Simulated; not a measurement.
# 1T-PtSSe monolayer in a perpendicular field

Wanted: the out-of-plane response of the 1T-PtSSe monolayer. A positive field points along +c.

Calculated with an electronic-structure code; plane-wave DFT, PBE-D3(BJ), built-in PAW.

**1. Set-up**

The cell holds 3 atoms: 1 Se, 1 Pt and 1 S. Its edges and angles: a = 3.660 Å, b = 3.660 Å, c = 35.222 Å, α = 90.0°, β = 90.0°, γ = 120.0°. Vacuum lies along c.

**2. Relaxing the slab**

The starting cell is a guess, so the in-plane lattice and the atoms are relaxed first, with the slab cut off from its images along the normal.

Contents of input.yaml:

```yaml
crystal:
  lattice:
    - [3.66, 0.0, 0.0]
    - [-1.83, 3.1696529779, 0.0]
    - [0.0, 0.0, 35.2224076465]
  atoms:
    - { symbol: Se, position: [0.6666666667, 0.3333333333, 0.4698713434] }
    - { symbol: Pt, position: [0.0, 0.0, 0.5047349583] }
    - { symbol: S, position: [0.3333333333, 0.6666666667, 0.5301286566] }
  periodic: [true, true, false]
kpoints:
  mp_grid: { grid: [12, 12, 1] }
hamiltonian:
  xc: pbe
  dispersion: d3bj
scf:
  occupations: { method: fermi_dirac, width: 0.05 }
  convergence: { dr2_threshold: 1.0e-09 }
relax:
  f_tol: 0.004
  max_steps: 90
  cell: {}
output:
  write_potential: true
  write_density: true
  volumetric_format: npy
```

Command:

```
$ dft run input.yaml --threads 2 --pin off --max-ram 3072MiB --backend cpu --events-out ev --progress --plain --runs-dir out
```

Then come: single point, field 0, start network; atoms held, field 0.1 V/Å; atoms held, field -0.1 V/Å; response, atoms held. Settings of the main run: cutoff 420 eV, 18×18×1 k-mesh, smearing width 0.02585 eV, 1 layers, stack 1T-PtSSe monolayer, PAW set soft 2.

Q: Predict the gap without field; and equivalent conductor thickness, atoms held.

The induced dipole equals that of a perfect conductor 4.71 Å thick, while the outer atoms lie 2.57 Å apart; an out-of-plane ε follows only once a thickness t is chosen, by 1 − 1/ε = 4.71 Å / t. The two faces differ: the vacuum level above lies 0.74 eV higher than the one below. The gap stays within 0.01 eV of 1.54 eV over the fields run, up to 0.1 V/Å in size.

```
gap without field                          : 1.54 eV
ionisation energy, upper face              : 6.34 eV
electron affinity, upper face              : 4.79 eV
step between the vacuum levels             : 0.741 eV
equivalent conductor thickness, atoms held : 4.71 Å
```

Semilocal functionals give gaps that are too small, and excitons are not included. Spin-orbit coupling is left out, which matters for the bands of elements this heavy.

Measured cost of this study's runs, whether or not they are used above (PBE-D3(BJ), PtSeS, 3 atoms, cutoff 420 eV), all on 2 threads of Intel Xeon at 2.50GHz (Skylake/Cascade Lake), shared host:

| run | k-mesh | runs | wall time |
| --- | --- | --- | --- |
| cell relaxation | 12×12×1 | 1 | 2.6 min |
| SCF, bands and DOS | 18×18×1 | 1 | 42 s |
| SCF and bands | 18×18×1 | 2 | 41 to 46 s each |

[Logs are printed without paths, hosts, clocks, repeated set-up lines and the standing remarks that a program may print on its own settings, such as how far it seeks lower states.]

[Hosts, paths, dates, database ids (printed as entryN), source tags and the programs' standing remarks are cut or masked in the printed files.]

[Maps of the electrostatic potential energy from the program leave out the sawtooth potential of an applied field or a dipole correction, so their vacuum need not be flat; planar profiles and work functions include it.]
